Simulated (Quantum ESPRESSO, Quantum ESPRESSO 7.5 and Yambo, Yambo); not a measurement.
# How the form of the self-energy moves the gap of AlN (honeycomb monolayer)

Wanted: the gap of AlN (honeycomb monolayer) under several approximations, with cost.

Method: PBE and many-body steps on it, plane waves, in Quantum ESPRESSO 7.5 and Yambo 5.3.0.

### 1. Set-up

The cell holds 2 atoms: 1 Al and 1 N. Cell: a = 3.127 Å, b = 3.127 Å, c = 14.000 Å, α = 90.0°, β = 90.0°, γ = 120.0°. Vacuum lies along c.

The structure was relaxed with PBE. The runs that relaxed it are not among those shown.

### 2. Empty states on the mesh, 9×9×1 mesh, 314 bands

This step: Quantum ESPRESSO 7.5; DFT, PBE, plane waves, norm-conserving pseudopotentials.

The sums over transitions need many empty states on a uniform mesh; this step solves for them.

pw.in

```
&control
  calculation = 'nscf'
  prefix = 'x'
  outdir = 'o'
  pseudo_dir = 'pseudo'
/
&system
  ibrav = 0
  nat = 2
  ntyp = 2
  ecutwfc = 72.0
  nbnd = 314
  force_symmorphic = .true.
/
&electrons
  conv_thr = 1e-9
  electron_maxstep = 80
  diago_full_acc = .true.
  diago_thr_init = 5e-6
/
ATOMIC_SPECIES
  Al 26.982 Al.upf
  N 14.007 N.upf
CELL_PARAMETERS angstrom
  3.1273653007 -0.0000000002 0.0000000000
  -1.5636826502 2.7083777974 0.0000000000
  0.0000000000 0.0000000000 14.0000000000
ATOMIC_POSITIONS crystal
  Al 0.3333333333 0.6666666667 0.5000000000
  N 0.6666666667 0.3333333333 0.5000000000
K_POINTS automatic
  9 9 1 0 0 0
```

Run with:

```console
$ OMP_NUM_THREADS=1 mpirun -n 4 pw.x -nk 4 -in pw.in > pw.out
```

Log:

```text
Program PWSCF v.7.5 starts

     This program is part of the open-source Quantum ESPRESSO suite
     for quantum simulation of materials; please cite
         "P. Giannozzi et al., J. Phys.:Condens. Matter 21 395502 (2009);
         "P. Giannozzi et al., J. Phys.:Condens. Matter 29 465901 (2017);
         "P. Giannozzi et al., J. Chem. Phys. 152 154105 (2020);
     in publications or presentations arising from this work. More details at

     Atomic positions and unit cell read from directory:
     o/x.save/

     Message from routine setup:
[...]
k = 0.0000 0.2566 0.0000 (  8226 PWs)   bands (ev):

[...]
36.7655  37.2531  37.4331  37.8505  38.2207  38.3669  40.0332  40.9210
     [... 28 further rows ...]
   104.5462 104.8411 104.8783 105.0926 105.8637 106.1681 106.2259 106.8662
   106.9141 107.5954

          k = 0.0000 0.3849 0.0000 (  8248 PWs)   bands (ev):

     [... further k-points ...]

     highest occupied, lowest unoccupied level (ev):    -3.1324   -0.2263

     XML data file, pseudopotentials, collected wavefunctions

=------------------------------------------------------------------------------=
   JOB DONE.
=------------------------------------------------------------------------------=
```

Wall time 99 s (4 MPI ranks of Arm Neoverse V1, shared host); peak memory 1.1 GiB.

Numbers from this step:

* gap: 2.906 eV
* k of the valence top: 0.3333, 0.3333, 0
* k of the conduction bottom: 0, 0, 0
* least direct gap: 3.616 eV
* k points computed: 12
* lowest point of the top converged band, above the valence top: 108.4977 eV

On this mesh the gap is 2.906 eV.

The density comes from a self-consistent run that is not shown.

### 3. Conversion and set-up

This step: Yambo 5.3.0; conversion and set-up on PBE, plane waves, norm-conserving pseudopotentials.

The states are converted to the many-body program's format and the q mesh is built.

Run with:

```console
$ (cd o/x.save; p2y > p2y.log; mv SAVE ../..); yambo > setup.log
```

Log:

```text
 Yambo, version 5.3.0

 [02] CORE Variables Setup
 =========================

  [02.01] Unit cells
  ==================

  Cell kind             :  HCP
  Atoms in the cell     :  Al  N
  number of Al atoms    :  1
  number of N  atoms    :  1

  List of atomic masses
  Mass of Al    :  26.98200
  Mass of N     :  14.00700

  List of atomic coordinates    : [cc]
  Al1       : -0.10652E-09   3.4121       13.228      order 1
  N1       :   2.95493   1.70603  13.22808  order 2

  Alat factors          :   5.90986   5.11809  26.45617 [a.u.]
  Direct lattice volume :  800.2257 [a.u.]
[...]
K/Q-points units:
 rlu = crystal or reduced units; cc = cartesian coordinates; iku = interal k-units

 Q [ 1]         [rlu]:  0.000000  0.000000  0.000000
 Q [ 2]         [rlu]:  0.63752E-17  0.11111       0.0000
 Q [ 3]         [rlu]:  0.12750E-16  0.22222       0.0000
[...]
Q [ 8]         [rlu]:  0.111111  0.333333  0.000000
 Q [ 9]         [rlu]:  0.111111  0.444444  0.000000
 Q [10]         [rlu]:  0.222222  0.222222  0.000000
 Q [11]         [rlu]:  0.222222  0.333333  0.000000
 Q [12]         [rlu]:  0.333333  0.333333  0.000000

  [03.01] X indexes
  =================

   [03.01.01] Sigma indexes
   ========================

 [06] Game Over & Game summary
```

### 4. G0W0, Godby-Needs plasmon pole

Now the one-shot GW correction: screening in the RPA, then the self-energy of the levels asked for.

This step: G0W0 on PBE, plane waves, norm-conserving pseudopotentials.

gw2.in

```
HF_and_locXC
gw0
dyson
ppa
em1d
rim_cut
rim_w
RandQpts= 3000000
RandGvec= 100 RL
CUTGeo= "slab z"
RandGvecW= 9 RL
EXXRLvcs= 72 Ry
VXCRLvcs= 288 Ry
Chimod= "HARTREE"
% BndsRnXp
 1 | 148 |
%
NGsBlkXp= 13 Ry
% LongDrXp
 1 | 1 | 0 |
%
% GbndRnge
 1 | 148 |
%
DysSolver= "n"
ExtendOut
PPAPntXp= 27.21138 eV
% QPkrange
 12 | 12 | 3 | 6 |
 1 | 1 | 3 | 6 |
%
```

Run with:

```console
$ OMP_NUM_THREADS=1 mpirun -n 4 yambo -F gw2.in -J gw2 -C gw2 > gw2.log
```

Log:

```text
 Yambo, version 5.3.0

 [02] CORE Variables Setup
 =========================

  [... cell, symmetries and grids as in the set-up ...]

  [02.05] Energies & Occupations
  ==============================

  [X] === General ===
  [X] Electronic Temperature                        :  0.000000  0.000000 [eV K]
  [X] Bosonic    Temperature                        :  0.000000  0.000000 [eV K]
  [X] Finite Temperature mode                       : no
  [X] El. density                                   :  0.67464E+23 [cm-3]
  [X] Fermi Level                                   : -3.132387 [eV]

  [X] === Gaps and Widths ===
  [X] Conduction Band Min                           :  2.906104 [eV]
  [X] Valence Band Max                              :  0.000000 [eV]
  [X] Filled Bands                                  :   4
  [X] Empty Bands                                   :    5  314
  [X] Direct Gap                                    :  3.616069 [eV]
  [X] Direct Gap localized at k                     :  1
  [X] Indirect Gap                                  :  2.906104 [eV]
  [X] Indirect Gap between kpts                     :  12   1
  [X] Last valence band width                       :  1.189183 [eV]
  [X] 1st conduction band width                     :  3.103940 [eV]

 [03] Transferred momenta grid and indexing
 ==========================================

 IBZ Q-points                                      :  12
 BZ  Q-points                                      :   81

 K/Q-points units:
 rlu = crystal or reduced units; cc = cartesian coordinates; iku = interal k-units

 Q [ 1]         [rlu]:  0.000000  0.000000  0.000000
 Q [ 2]         [rlu]:  0.63752E-17  0.11111       0.0000
 Q [ 3]         [rlu]:  0.12750E-16  0.22222       0.0000
 Q [ 4]         [rlu]:  0.19126E-16  0.33333       0.0000
 Q [ 5]         [rlu]:  0.25501E-16  0.44444       0.0000
 Q [ 6]         [rlu]:  0.111111  0.111111  0.000000
 Q [ 7]         [rlu]:  0.111111  0.222222  0.000000
 Q [ 8]         [rlu]:  0.111111  0.333333  0.000000
 Q [ 9]         [rlu]:  0.111111  0.444444  0.000000
 Q [10]         [rlu]:  0.222222  0.222222  0.000000
 Q [11]         [rlu]:  0.222222  0.333333  0.000000
 Q [12]         [rlu]:  0.333333  0.333333  0.000000

 [04] Coloumb potential Random Integration (RIM)
 ===============================================

 Performing RIM of v_slab

  [04.01] RIM initialization
  ==========================

  * Diagonal components only detected *

  8 x (sBL volume)        :  0.030615 [a.u.]
  sBZ random points       :  3000000
  Points outside the sBZ  :  24000829
  RL volume               :  0.309975 [a.u.]
  Integrated volume       :  0.309965 [a.u.]

  [04.02] RIM integrals
  =====================

  Gamma point sphere radius             :  0.032028 [a.u.]
  Points outside the sphere             :  2398884
  [Int_sBZ(q=0) 1/q^2]*(Vol_sBZ)^(-1/3) =:  7.268444
                                 should be <:  7.795600

  Summary of Coulomb integrals for non-metallic bands |Q|[au] RIM/Bare

  Q [1] 0.100000E-4 0.932378 * Q [2] 0.136405 0.909056
  Q [6] 0.236260 0.992058 * Q [3] 0.272809 1.002035
  Q [7] 0.360893 1.010014 * Q [4] 0.409214 1.010368
  Q [10] 0.472520 1.009377 * Q [8] 0.491814 1.009017
  Q [5] 0.545619 1.007894 * Q [11] 0.594574 1.006869
  Q [9] 0.625085 1.006330 * Q [12] 0.708779 1.005013
  Non-periodic chartesian directions : none
  Optical renormalization            :  26.45617 [au]
  Polarizability dimension           : length

 [05] Coloumb potential CutOffslab
 =================================

 Cut directionsZ
 Slab Cutoff:Z
 Symmetry test passed : yes

 [06] Dipoles
 ============

  [06.01] Setup: observables and procedures
  =========================================

 [07] Dynamic Dielectric Matrix (PPA)
 ====================================

 [WR./gw2//ndb.pp]---------------------------------------------------------------
  Brillouin Zone Q/K grids (IBZ/BZ)                :   12   81   12   81
  RL vectors                                       :  10391 [WF]
[...]
<4|nlXC|4> = -21.16154  0.12442E-16 <4|lXC|4> = -16.86432 -0.37763E-15
 <5|nlXC|5> = -3.617377  0.37580E-18 <5|lXC|5> = -6.791517  0.46480E-25
 <6|nlXC|6> = -2.004466  0.95266E-19 <6|lXC|6> = -4.026277 -0.20985E-26

  Corrections @ K [12] :  [eV]
 <3|nlXC|3> = -19.21589  0.19336E-17 <3|lXC|3> = -13.87665  0.20283E-16
 <4|nlXC|4> = -19.02892 -0.37783E-17 <4|lXC|4> = -15.13151 -0.88508E-16
 <5|nlXC|5> = -2.617808 -0.86495E-18 <5|lXC|5> = -6.808150 -0.33043E-15
 <6|nlXC|6> = -4.391574  0.20400E-18 <6|lXC|6> = -9.321173  0.18882E-15

  [08.01] Hartree-Fock occupations report
  =======================================

  [Hartree-Fock] === General ===
  [Hartree-Fock] Electronic Temperature             :  0.000000  0.000000 [eV K]
  [Hartree-Fock] Bosonic    Temperature             :  0.000000  0.000000 [eV K]
  [Hartree-Fock] Finite Temperature mode            : no
  [Hartree-Fock] El. density                        :  0.67464E+23 [cm-3]
  [Hartree-Fock] Fermi Level                        : -3.132387 [eV]

  [Hartree-Fock] === Gaps and Widths ===
  [Hartree-Fock] Conduction Band Min                :  3.340844 [eV]
  [Hartree-Fock] Valence Band Max                   : -0.160079 [eV]
  [Hartree-Fock] Filled Bands                       :   4
  [Hartree-Fock] Empty Bands                        :    5  314
  [Hartree-Fock] Direct Gap                         :  4.148324 [eV]
  [Hartree-Fock] Direct Gap localized at k          :  2
  [Hartree-Fock] Indirect Gap                       :  3.500923 [eV]
  [Hartree-Fock] Indirect Gap between kpts          :  11   2
  [Hartree-Fock] Last valence band width            :  4.847107 [eV]
  [Hartree-Fock] 1st conduction band width          :  6.859542 [eV]

 [09] Dyson equation: Newton solver
 ==================================

  [09.01] RIM-W interpolation
  ===========================

  [WARNING] RIM-W works only for 2D semiconductors with slab cutoff
  Found compatible q grid: 2D
  q_min[ 1 ]:  0.11111      0.24760E-11   0.0000     [rlu]
   0.111111  0.055556  0.000000 [iku]
  q_min[ 2 ]:  0.63752E-17  0.11111       0.0000     [rlu]
   0.82050E-11  0.11111       0.0000     [iku]
  G-vectors :   9
  G-vectors loaded:   61
  Number of interpolated frequencies:  2

  Evaluating coefficients q = 0
  Evaluating coefficients q = 0

  [09.02] RIM-W integrals
  =======================

  8 x (sBL volume)        :  0.030615 [a.u.]
  sBZ random points       :  3000000
  Points outside the sBZ  :  24000829
  RL volume               :  0.309975 [a.u.]
  Integrated volume       :  0.309965 [a.u.]

  [09.03] RIM integrals
  =====================

  Comparison between head Wc = W - v averages: < Wc > [au] RIM-W/RIM

   < -Wc [Q = 1] > 0.971654E-2 0.559728E-5 * < -Wc [Q = 2] > 0.002891 0.002805
   < -Wc [Q = 3] > 0.650072E-3 0.641011E-3 * < -Wc [Q = 4] > 0.233556E-3 0.231173E-3
   < -Wc [Q = 5] > 0.107171E-3 0.106374E-3 * < -Wc [Q = 6] > 0.913871E-3 0.899976E-3
   < -Wc [Q = 7] > 0.325631E-3 0.322289E-3 * < -Wc [Q = 8] > 0.143920E-3 0.142887E-3
   < -Wc [Q = 9] > 0.739655E-4 0.735600E-4 * < -Wc [Q = 10] > 0.161800E-3 0.160749E-3
   < -Wc [Q = 11] > 0.868019E-4 0.864236E-4 * < -Wc [Q = 12] > 0.534351E-4 0.532941E-4

  Comparison between head Wc = W - v averages: < Wc > [au] RIM-W/RIM

   < -Wc [G = 1,G`=0] > 0.971654E-2 0.559728E-5 * < -Wc [G = 2,G`=0] >-0.853361E-3  0.00000
   < -Wc [G = 3,G`=0] >-0.853361E-3  0.00000 * < -Wc [G = 4,G`=0] > 0.488211E-4  0.00000
   < -Wc [G = 5,G`=0] > 0.488211E-4  0.00000 * < -Wc [G = 6,G`=0] >-0.257445E-4  0.00000
   < -Wc [G = 7,G`=0] >-0.257445E-4  0.00000 * < -Wc [G = 8,G`=0] > 0.214332E-6  0.00000
   < -Wc [G = 9,G`=0] > 0.214332E-6  0.00000

 [10] G0W0 (W PPA)
 =================

 [  GW  ] Bands range     :    1  148
 [GW/PPA] G damping       :  0.100000 [eV]

 QP @ state[ 1 ] K range:  1  1
 QP @ state[ 1 ] b range:   3   6
 QP @ state[ 2 ] K range:  12  12
 QP @ state[ 2 ] b range:   3   6

  Sc/G bands                                       :    1  148
  Sc/G damping                                     :  0.100000 ev
  Sc bands terminator                              : no
  Sx RL components                                 :   8177

  QP @ state[ 1 ] K range                          :  1  1
  QP @ state[ 1 ] b range                          :   3   6
  QP @ state[ 2 ] K range                          :  12  12
  QP @ state[ 2 ] b range                          :   3   6
  GF energies kind                                 : Perdew, Burke & Ernzerhof(X)+Perdew, Burke & Ernzerhof(C)
  GF WF`s kind                                     : Perdew, Burke & Ernzerhof(X)+Perdew, Burke & Ernzerhof(C)
  Xs energies kind                                 : Perdew, Burke & Ernzerhof(X)+Perdew, Burke & Ernzerhof(C)
  Xs WF`s kind                                     : Perdew, Burke & Ernzerhof(X)+Perdew, Burke & Ernzerhof(C)

 [14] Game Over & Game summary
```

Numbers from this step:

* G0W0 gap on the points computed: 5.207 eV
* starting gap on the mesh: 2.906 eV
* k of the valence top: 0.3333, 0.3333, 0
* k of the conduction bottom: 0, 0, 0
* least direct G0W0 gap on the computed points: 5.820 eV
* Z at the valence top: 0.7869
* Z at the conduction bottom: 0.8654

The gap on the mesh goes from 2.91 eV to 5.21 eV, a correction of +2.30 eV.

(Part 1 of 2 ends here.)

[Paths, hosts, dates, memory and timing lines, banners, echoed tables and standing remarks are left out of the program output.]

[Logs are printed without paths, hosts, clocks, repeated set-up lines and the standing remarks that a program may print on its own settings, such as how far it seeks lower states.]

[Runs of the session that timed out or met a known fault of the program may be left out.]

[Hosts, paths, dates, database ids (printed as entryN), source tags and the programs' standing remarks are cut or masked in the printed files.]
